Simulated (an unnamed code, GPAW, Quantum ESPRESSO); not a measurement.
# The MXene Ti3N2 with Cl ends: bands and core levels

Wanted: the XPS lines and the band structure of the MXene Ti3N2 with Cl ends.

Calculated with the unnamed code, Quantum ESPRESSO 7.5 and GPAW 26.7.0; DFT, PBEsol, plane-wave PAW, default files, scalar-relativistic, in the first sound run; inputs show where later runs differ.

### Step 1. The structure

The cell holds 7 atoms: 2 Cl, 3 Ti and 2 N. Its edges and angles: a = 3.050 Å, b = 3.050 Å, c = 23.200 Å, α = 90.0°, β = 90.0°, γ = 120.0°. It derives from Ti3N2. How the cell was made: MXene sheet; termination: Cl; lattice typed at the start. Regions: L1, 1 atom (1 Cl); L2, 1 atom (1 Ti); L3, 1 atom (1 N); in, 2 atoms (1 Ti and 1 N); rest, 2 atoms (1 Ti and 1 Cl). Vacuum lies along c.

### Step 2. Relaxing the atoms

The cut or typed positions aren't at rest, and spectra shift with geometry, so the relaxation comes first.

Input file input.yaml:

```yaml
crystal:
  lattice:
    - [3.05, 0.0, 0.0]
    - [-1.525, 2.6413774815, 0.0]
    - [0.0, 0.0, 23.2]
  atoms:
    - { symbol: Cl, position: [0.666666667, 0.333333333, 0.676724138] }
    - { symbol: Ti, position: [0.333333333, 0.666666667, 0.603448276], spin: -0.6 }
    - { symbol: "N", position: [0.0, 0.0, 0.551724138] }
    - { symbol: Ti, position: [0.666666667, 0.333333333, 0.5], spin: -0.6 }
    - { symbol: "N", position: [0.333333333, 0.666666667, 0.448275862] }
    - { symbol: Ti, position: [0.0, 0.0, 0.396551724], spin: -0.6 }
    - { symbol: Cl, position: [0.666666667, 0.333333333, 0.323275862] }
magnetization:
  spin_polarized: true
kpoints:
  mp_grid: { grid: [12, 12, 1] }
scf:
  occupations: { method: fermi_dirac, width: 0.05 }
  n_extra_bands: 8
hamiltonian:
  xc: pbesol
  pseudopotentials: { kind: paw }
output:
  forces: true
  write_potential: true
  volumetric_format: []
relax:
  f_tol: 0.03
  max_steps: 45
  cell: { fix: [c, alpha, beta] }
```

Run with:

```console
dft run input.yaml --threads 8 --pin off --max-ram 22528MiB --backend cpu --events-out ev --progress --plain --runs-dir out
```

Numbers of over 12 decimals in the logs are rounded to 6 here.

The program printed:

```text
scf.n_extra_bands = 8 over 30 filled bands (N_el = 60.0): the run solves 38 bands
Engine: dft, x86_64-unknown-linux-gnu
Pseudopotentials: kind: paw
Pseudopotential: Cl, paw, valence charge 7, recommended cutoff 420 eV (normal), Cl.paw
Pseudopotential: Ti, paw, valence charge 12, recommended cutoff 420 eV (normal), Ti.paw
Pseudopotential: N, paw, valence charge 5, recommended cutoff 420 eV (normal), N.paw
Functional definition: PBEsol
  exchange = pbesol_x
  correlation = pbesol_c
Crystal: 7 atoms, lattice volume = 186.904 Å³
Basis set: ecut = 420 eV, 3653 PW (Γ), exchange–correlation on 48×48×320 points (8 copies of the dense FFT grid, shifted against one another)
Bands: 38, of which v1, the nominal top of the filled ones, is band 30 counted from 1 (29 counted from 0)
Symmetry: 12 space group operations
Space group: P-3m1 (ITA 164), of the structure as read, at distance tolerance 5.7e-5 Å
Magnetic group: BNS 164.85 (UNI 1315), of the structure as read, at distance tolerance 5.7e-5 Å
k-points: 19 of 144
Non-local potential: Cl, projectors of the file, l = 0: 2, l = 1: 2, l = 2: 2
Non-local potential: Ti, projectors of the file, l = 0: 3, l = 1: 2, l = 2: 3, l = 3: 1
Non-local potential: N, projectors of the file, l = 0: 2, l = 1: 2, l = 2: 1
PAW form: soft (Blöchl's): semilocal exchange-correlation on the pseudo side does not see the compensation charge
PAW frozen core: Cl, regenerated for the run's functional, and the local potential with it (the file was generated under x = pbe(κ = 0.804, μ = 0.219515), c = pbe(β = 0.066725))
PAW frozen core: Ti, regenerated for the run's functional, and the local potential with it (the file was generated under x = pbe(κ = 0.804, μ = 0.219515), c = pbe(β = 0.066725))
PAW frozen core: N, regenerated for the run's functional, and the local potential with it (the file was generated under x = pbe(κ = 0.804, μ = 0.219515), c = pbe(β = 0.066725))
PAW one-centre angular grid: Cl, 110 points (default); XC on 64 Gauss nodes
PAW one-centre angular grid: Ti, 590 points (default); XC on 64 Gauss nodes
PAW one-centre angular grid: N, 110 points (default); XC on 64 Gauss nodes
Initial density: superposition of atomic densities (neutral atoms: chi_scale 0, normalization atom)
Starting moments: Σ|m| = 1.8 μB on 3 of 7 sites
Initial wavefunctions: pseudopotential atomic-orbital guess
Functional: x = pbesol(κ = 0.804, μ = 0.123457), c = pbesol(β = 0.046)
SCF iter   1: F=—  HF=-10319.317423 eV  |F-HF|=—  |Δ(HF+E_count)|=         —  Δρ=4.95e-2 (↑4.14e-2 ↓4.95e-2)  dr2=3.32e1  dr2_m=1.99e-1  M=-0.721 μB ∫|m|=0.868 μB  β_m=0.30  ethr=3.10e-3  ⟨swp⟩=8.1  Hψ=6935  notcnv=0
Mixer restart at iter 1: flushing history
preconditioner: auto → LDOS  [metal: Δε(μ)=0.011 eV  Ē_g=9.995 eV  σ=0.050 eV  W_gap=0.05  n_scr=16 (ndim 8)  ℏωp=16.3 eV  f_vac=0.513  D(μ)=2.89/eV (n_scr^D=12)]
spin=Collinear: LDOS preconditioning applied to the charge; magnetization (m = ρ↑ − ρ↓) channel mixes plain (no charge-response kernel on spin).
SCF iter   2: F=—  HF=-10314.523554 eV  |F-HF|=—  |Δ(HF+E_count)|=    4.79e0  Δρ=2.87e-2 (↑2.20e-2 ↓2.87e-2)  dr2=1.07e1  dr2_m=1.19e-1  M=-0.617 μB ∫|m|=0.744 μB  β_m=0.48  ethr=3.10e-3  ⟨swp⟩=3.4  Hψ=2985  notcnv=0  defer=47
SCF iter   3: F=—  HF=-10312.265540 eV  |F-HF|=—  |Δ(HF+E_count)|=    2.26e0  Δρ=6.71e-3 (↑6.71e-3 ↓6.15e-3)  dr2=1.12e-1  dr2_m=2.38e-2  M=-0.423 μB ∫|m|=0.511 μB  β_m=0.54  ethr=3.10e-3  ⟨swp⟩=3.8  Hψ=3614  notcnv=0  defer=36
SCF iter   4: F=—  HF=-10312.354672 eV  |F-HF|=—  |Δ(HF+E_count)|=         —  Δρ=5.87e-3 (↑4.01e-3 ↓5.87e-3)  dr2=3.71e-2  dr2_m=3.61e-2  M=-0.100 μB ∫|m|=0.175 μB  β_m=0.54  ethr=1.86e-4  ⟨swp⟩=3.9  Hψ=3001  notcnv=0  defer=31
SCF iter   5: F=—  HF=-10312.345446 eV  |F-HF|=—  |Δ(HF+E_count)|=   9.23e-3  Δρ=2.66e-3 (↑2.01e-3 ↓2.66e-3)  dr2=3.47e-3  dr2_m=8.61e-3  M=-0.060 μB ∫|m|=0.107 μB  β_m=0.77  ethr=6.19e-5  ⟨swp⟩=2.1  Hψ=2163  notcnv=0  defer=31
SCF iter   6: F=—  HF=-10312.346998 eV  |F-HF|=—  |Δ(HF+E_count)|=   1.55e-3  Δρ=8.12e-4 (↑8.12e-4 ↓4.56e-4)  dr2=2.77e-3  dr2_m=2.76e-4  M=-0.015 μB ∫|m|=0.029 μB  β_m=0.69  ethr=5.79e-6  ⟨swp⟩=2.5  Hψ=2987  notcnv=0  defer=31
SCF iter   7: F=—  HF=-10312.346415 eV  |F-HF|=—  |Δ(HF+E_count)|=   5.84e-4  Δρ=2.45e-4 (↑2.45e-4 ↓2.15e-4)  dr2=8.13e-5  dr2_m=7.80e-5  M=-0.007 μB ∫|m|=0.016 μB  β_m=0.85  ethr=4.62e-6  ⟨swp⟩=2.2  Hψ=2227  notcnv=0  defer=31
SCF iter   8: F=—  HF=-10312.346446 eV  |F-HF|=—  |Δ(HF+E_count)|=   3.10e-5  Δρ=6.30e-5 (↑6.30e-5 ↓5.35e-5)  dr2=1.81e-5  dr2_m=1.83e-6  M=-0.001 μB ∫|m|=0.002 μB  β_m=0.80  ethr=1.36e-7  ⟨swp⟩=2.9  Hψ=3003  notcnv=0  defer=31
SCF iter   9: F=—  HF=-10312.346448 eV  |F-HF|=—  |Δ(HF+E_count)|=   2.83e-6  Δρ=1.52e-5 (↑1.51e-5 ↓1.52e-5)  dr2=1.85e-6  dr2_m=1.98e-7  M=-0.000 μB ∫|m|=0.000 μB  β_m=0.76  ethr=3.02e-8  ⟨swp⟩=2.8  Hψ=2795  notcnv=0  defer=31
SCF iter  10: F=—  HF=-10312.346448 eV  |F-HF|=—  |Δ(HF+E_count)|=   5.11e-8  Δρ=1.02e-5 (↑1.02e-5 ↓6.55e-6)  dr2=6.51e-7  dr2_m=1.58e-8  M=0.000 μB ∫|m|=0.000 μB  β_m=0.61  ethr=3.09e-9  ⟨swp⟩=2.2  Hψ=2149  notcnv=0  defer=31
SCF iter  11: F=—  HF=-10312.346448 eV  |F-HF|=—  |Δ(HF+E_count)|=   5.41e-8  Δρ=1.54e-6 (↑1.54e-6 ↓1.33e-6)  dr2=7.36e-9  dr2_m=1.85e-9  M=-0.000 μB ∫|m|=0.000 μB  β_m=0.72  ethr=1.08e-9  ⟨swp⟩=2.4  Hψ=2368  notcnv=0  defer=31
SCF iter  12: F=—  HF=-10312.346448 eV  |F-HF|=—  |Δ(HF+E_count)|=   4.99e-8  Δρ=5.62e-7 (↑4.25e-7 ↓5.62e-7)  dr2=1.45e-9  dr2_m=9.68e-11  M=-0.000 μB ∫|m|=0.000 μB  β_m=0.67  ethr=1.23e-11  ⟨swp⟩=3.2  Hψ=3205  notcnv=0  defer=31
SCF iter  13: F=-10312.346448 eV  HF=-10312.346448 eV  |F-HF|=4.55e-11  |Δ(HF+E_count)|=   2.21e-9  Δρ=1.50e-7 (↑1.12e-7 ↓1.50e-7)  dr2=5.94e-11  dr2_m=1.92e-11  M=-0.000 μB ∫|m|=0.000 μB  ethr=2.42e-12  ⟨swp⟩=5.7  Hψ=8550  notcnv=0
WARN: the starting moments were not kept: the SCF closed with an absolute magnetisation of 7.7e-6 μB, where they sum to 1.8 μB in size (3 sites). That is at most 0.1 of that sum. Measured as dr2_m measures the in/out step, that magnetisation stands 7.5e-12 eV from none, at or under the dr2_threshold of 1.0e-7 eV: it is no larger than a step whose dr2_m would equal this threshold. The system may hold no moment; this S [...]
SCF 1 converged in 13 iterations: F = -10312.346448 eV  dr2 = 5.94e-11
  greatest PAW one-centre occupation: 0.999 electrons in one spin orbital (limit 2), on the Ti atom at site 3 (counted from 0), in its partial waves of l = 0
[...]
relax step  12: F+E_penalty+E_count = -10312.53234806 eV  Δ(F+E_penalty+E_count) = +4.740e-5 eV  max|allowed force component| = 6.878e-3 eV/Å  Δτ_max = 0.0025 Å  P = +0.026 GPa  Ω = 198.831 Å³  energy of the carried Pulay correction = -1.365e-4 eV  fix = [c, alpha, beta]  reactions: c +0.008 GPa  (8 SCF iters, dr2 threshold 2.18e-8 eV, accepted)
iter 1 solved again at ethr=8.56e-7 eV; its pass at ethr=3.10e-3 eV (dr2=5.14e-4 eV) is discarded
SCF iter   1: F=—  HF=-10312.532504 eV  |F-HF|=—  |Δ(HF+E_count)|=         —  Δρ=8.63e-6 (↑8.63e-6 ↓8.63e-6)  dr2=1.76e-8  dr2_m=5.62e-11  M=0.000 μB ∫|m|=0.000 μB  β_m=0.65  ethr=8.56e-7  ⟨swp⟩=4.2  Hψ=11074  notcnv=0
eigensolver tolerance schedule: the retry pair's looser diagonalisation over-reported the residual by 29101.14 of it (diagonalisation noise at an unbounded share of the residual, at the tolerance the schedule requests for it); recorded, not acted on — ethr = c·dr2/N_el stays at c = 1.0e-1
preconditioner: auto → none  [insulator: Δε(μ)=0.132 eV  Ē_g=8.823 eV  σ=0.050 eV  W_gap=0.55  n_scr=16 (ndim 8)  ℏωp=15.8 eV  f_vac=0.540  D(μ)=1.95/eV (n_scr^D=8)  ε∞_Penn≈4.2]
SCF iter   2: F=—  HF=-10312.532456 eV  |F-HF|=—  |Δ(HF+E_count)|=   4.75e-5  Δρ=3.08e-6 (↑3.07e-6 ↓3.08e-6)  dr2=5.86e-9  dr2_m=1.84e-11  M=0.000 μB ∫|m|=0.000 μB  β_m=0.51  ethr=2.94e-11  ⟨swp⟩=4.9  Hψ=4828  notcnv=0
SCF iter   3: F=—  HF=-10312.532499 eV  |F-HF|=—  |Δ(HF+E_count)|=   4.28e-5  Δρ=1.67e-6 (↑1.67e-6 ↓1.66e-6)  dr2=1.57e-9  dr2_m=8.92e-12  M=0.000 μB ∫|m|=0.000 μB  β_m=0.51  ethr=9.77e-12  ⟨swp⟩=3.6  Hψ=2922  notcnv=0
SCF iter   4: F=—  HF=-10312.532508 eV  |F-HF|=—  |Δ(HF+E_count)|=   9.06e-6  Δρ=3.78e-7 (↑3.57e-7 ↓3.78e-7)  dr2=1.64e-9  dr2_m=2.20e-12  M=0.000 μB ∫|m|=0.000 μB  β_m=0.42  ethr=2.62e-12  ⟨swp⟩=3.5  Hψ=2769  notcnv=0
SCF iter   5: F=—  HF=-10312.532509 eV  |F-HF|=—  |Δ(HF+E_count)|=   6.30e-7  Δρ=1.53e-7 (↑1.53e-7 ↓1.45e-7)  dr2=4.55e-10  dr2_m=1.71e-12  M=0.000 μB ∫|m|=0.000 μB  β_m=0.35  ethr=2.62e-12  ⟨swp⟩=2.7  Hψ=2170  notcnv=0
SCF iter   6: F=—  HF=-10312.532509 eV  |F-HF|=—  |Δ(HF+E_count)|=   1.43e-7  Δρ=7.62e-8 (↑7.62e-8 ↓6.77e-8)  dr2=4.16e-11  dr2_m=8.78e-13  M=0.000 μB ∫|m|=0.000 μB  β_m=0.50  ethr=1.00e-12  ⟨swp⟩=2.4  Hψ=1936  notcnv=0
SCF iter   7: F=-10312.532509 eV  HF=-10312.532509 eV  |F-HF|=1.24e-8  |Δ(HF+E_count)|=   7.49e-8  Δρ=5.50e-8 (↑5.50e-8 ↓4.24e-8)  dr2=5.36e-11  dr2_m=1.93e-13  M=0.000 μB ∫|m|=0.000 μB  ethr=1.00e-12  ⟨swp⟩=7.9  Hψ=8035  notcnv=0
the starting moments were not kept: the SCF closed with an absolute magnetisation of 1.2e-6 μB, where they sum to 1.8 μB in size (3 sites). That is at most 0.1 of that sum. Measured as dr2_m measures the in/out step, that magnetisation stands 2.0e-13 eV from none, at or under the dr2_threshold of 7.0e-11 eV: it is no larger than a step whose dr2_m would equal this threshold.
SCF 13 converged in 7 iterations: F = -10312.532509 eV  dr2 = 5.36e-11
relax step  13: F+E_penalty+E_count = -10312.53250904 eV  Δ(F+E_penalty+E_count) = -1.610e-4 eV  max|allowed force component| = 6.867e-3 eV/Å  Δτ_max = 0.0000 Å  P = +0.026 GPa  Ω = 198.831 Å³  fix = [c, alpha, beta]  reactions: c +0.008 GPa  stress off target by 3.54e-2 GPa on what of the cell is left free  SCF on the basis re-selected at this cell (its energy is not comparable with the rows above)  (7 SCF iters)
basis re-selected at this cell: Δ(F+E_penalty+E_count) = -1.610e-4 eV, ΔP = +0.000 GPa vs the last step (what re-selecting the basis moved, of the pressure what is left beyond the Pulay correction that the steps carried, after the strain that the cell walked since its last selection, with what the two solves' SCF thresholds leave and, on support functions, any second-order correction that the steps lacked; it is no m [...]
WARN: The output density's exchange-correlation potential varies sharply where the density is thin. Do not read a vacuum level from v_tot or v_xc, or from such a field of the output density. On a cell that repeats whose density bears no net charge and no dipole along the vacuum's axis use v_es (v_loc + v_h of the components); under efield.dipole_correction with no amplitude use v_es + v_field, which holds any externa [...]
SCF converged after 7 iterations
Magnetization: 0.0000 μB (30.0000 up, 30.0000 down)
Absolute magnetization: 0.0000 μB (∫|ρ↑−ρ↓|, with the PAW one-centre terms)
Spin contamination: 0.0000 ħ² per cell (⟨S²⟩ above its minimum at these occupations)
Per-site moments (μB) at R_I (Å): [(-2.301204678075989e-8, 1.028902), (2.4717824184110334e-7, 0.839641), (-6.023394313464494e-8, 0.839641), (-2.1639327220776533e-7, 0.903238), (-6.023394307910847e-8, 0.839641), (2.4717824155304506e-7, 0.839641), (-2.3012046697961464e-8, 1.028902)]
Free energy (F): -10312.532509 eV
Harris-Foulkes:  -10312.532509 eV  (|F-HF|=1.24e-8)
Internal energy: -10312.514124 eV  (E = F + TS)
E sigma→0 (E₀):  -10312.523317 eV
Entropy (-TS):   -0.018385 eV (-2.626 meV/atom)
Fermi energy:    3.740344 eV
--- Per-component energies (eV) ---
  E_band       = -1000.968086
  E_kinetic    = 1411.557644
  E_local      = -63731.103012  (includes V_loc(G=0)·N_el)
  E_nonlocal   = 174.296434
  E_hartree    = 31227.759620
  E_xc         = -627.594229
  E_vxc        = -768.118205  (∫ρ·V_xc dr)
  E_paw        = -4595.259486  (= ΣΔE_a)
  E_vpaw       = -543.120156  (= ΣTr[D̂ρ^β])
  E_aug_tail   = 0.000760  (compensation charges beyond the density's cutoff)
  E_ewald      = 25827.196928
  E_core_change = 0.631215  (= ΣΔE_core)
  E_smearing   = -0.018385  (= −TS)
  E_closure    = -0.000000  (closes the sum)
  Σ components = -10312.532509   (vs F -10312.532509, Δ=0.00e0)
--- Forces (eV/Å), atoms counted from 1 ---
  atom   1  Cl    -0.00000000    -0.00000000    -0.00133471
  atom   2  Ti    -0.00000000     0.00000000     0.00686718
  atom   3  N      0.00000000    -0.00000000    -0.00380077
  atom   4  Ti     0.00000000     0.00000000     0.00000000
  atom   5  N      0.00000000     0.00000000     0.00380077
  atom   6  Ti     0.00000000    -0.00000000    -0.00686718
  atom   7  Cl     0.00000000     0.00000000     0.00133471
  max |Σ_I F_I| component: 1.85e-17 eV/Å
--- Stress (GPa, compression-positive) ---
        0.035443       0.000000       0.000000
        0.000000       0.035443      -0.000000
        0.000000      -0.000000       0.007602
  P = ⅓ Tr σ = 0.0262 GPa (0.262 kbar)
--- Band table (eV; the first three rows and the last of 38) ---
  k-point 0 ↑: bands = [... 26 lower, 0.8579, 0.8579, 2.6911, 2.6911, 3.8422, 3.8897, 3.8897, 4.6127, ... 4 higher]
  k-point 1 ↑: bands = [... 26 lower, 0.4767, 0.6926, 2.5969, 2.8387, 3.5589, 3.9901, 4.1824, 4.3534, ... 4 higher]
  k-point 2 ↑: bands = [... 26 lower, 0.2129, 0.3577, 2.2196, 3.1844, 3.4439, 4.2098, 4.2257, 4.3404, ... 4 higher]
  k-point 18 ↓: bands = [... 26 lower, -1.0603, -1.0603, 3.4220, 3.4220, 3.4643, 4.1494, 4.5663, 4.5663, ... 4 higher]
--- Relaxed structure (11 steps of the walk, 10 accepted, 2 SCFs on fresh bases) ---
  F+E_penalty+E_count = -10312.53250904 eV   max|allowed force component| = 6.867e-3 eV/Å   (the final SCF, on the basis selected at the relaxed cell)
  cell:  # Å, volume = 198.8311 Å³
    - [3.145813, 0, 0]
    - [-1.572906, 2.724354, 0]
    - [0, 0, 23.2]
  atoms:
    - { symbol: Cl, position: [0.666667, 0.333333, 0.666022] }
    - { symbol: Ti, position: [0.333333, 0.666667, 0.592330] }
    - { symbol: N, position: [1.2644262066295276e-17, -2.907726968487035e-17, 0.552719] }
    - { symbol: Ti, position: [0.666667, 0.333333, 0.5] }
    - { symbol: N, position: [0.333333, 0.666667, 0.447281] }
    - { symbol: Ti, position: [1.834345693315721e-17, -2.907726968487035e-17, 0.407670] }
    - { symbol: Cl, position: [0.666667, 0.333333, 0.333978] }
```

The job ended after 42 s (8 threads of Intel Xeon 6975P-C (Granite Rapids), shared host; peak memory 1 GiB; 4.9 min of CPU time).

The steps of the relaxation:

```
step  energy less that of the first step (eV)  largest force component (eV/Å)  pressure (GPa)  volume (Å³)
   1                                   0.0000                          0.8283           -1.15       186.90
   2                                  -0.0925                          0.7790           -0.09       193.21
   3                                  -0.1421                          0.2266            0.58       191.93
   4                                  -0.1501                          0.1722            0.13       193.41
   5                                  -0.1588                          0.1340           -0.02       195.19
   6                                  -0.1737                          0.0980           -0.12       197.85
   7                                  -0.0903                          1.0695            0.04       202.71
   8                                  -0.1751                          0.0478           -0.05       198.34
   9                                  -0.1749                          0.0335           -0.06       198.80
  10                                  -0.1752                          0.0065           -0.03       198.61
 11*                                  -0.1859                          0.0076            0.06       198.61
  12                                  -0.1859                          0.0069            0.03       198.83
 13*                                  -0.1861                          0.0069            0.03       198.83
```

Relaxation steps marked * repeat the geometry before them on a plane-wave basis chosen anew for their cell, so energy and pressure can jump there. Relaxation step 7 was tried and not accepted.

Forces are held to the 12 operations that the run works with; a distortion that breaks them can't arise in this run.

```
cell as run  before  after  change
      a (Å)   3.050  3.146  +3.1 %
      b (Å)   3.050  3.146  +3.1 %
```

The atoms that moved most (Å, along periodic axes as changes of fractional coordinates times the final cell, across vacuum about the mean position):

```
atom     dx     dy      dz  length
 Ti2  0.000  0.000  -0.258   0.258
 Ti6  0.000  0.000   0.258   0.258
 Cl7  0.000  0.000   0.248   0.248
 Cl1  0.000  0.000  -0.248   0.248
  N5  0.000  0.000  -0.023   0.023
  N3  0.000  0.000   0.023   0.023
```

This step gave:

| Item | Value |
| --- | --- |
| free energy | -10312.5325 eV |
| energy at zero smearing | -10312.5233 eV |
| smearing term TS | 0.01838 eV |
| Fermi energy | 3.740 eV |
| symmetry operations | 12 |
| pressure | 0.02616 GPa |
| work function, upper face | 4.142 eV |
| work function, lower face | 4.142 eV |

The relaxation ends with a largest force component of 0.0069 eV/Å. No moment survives the cycle: this start ends non-magnetic.

(Continued in part 2 of 9.)

[Logs are printed without paths, hosts, clocks, repeated set-up lines and the standing remarks that a program may print on its own settings, such as how far it seeks lower states.]

[Hosts, paths, dates, database ids (printed as entryN), source tags and the programs' standing remarks are cut or masked in the printed files.]

[Maps of the electrostatic potential energy from the unnamed code leave out the sawtooth potential of an applied field or a dipole correction, so their vacuum need not be flat; work functions include it.]
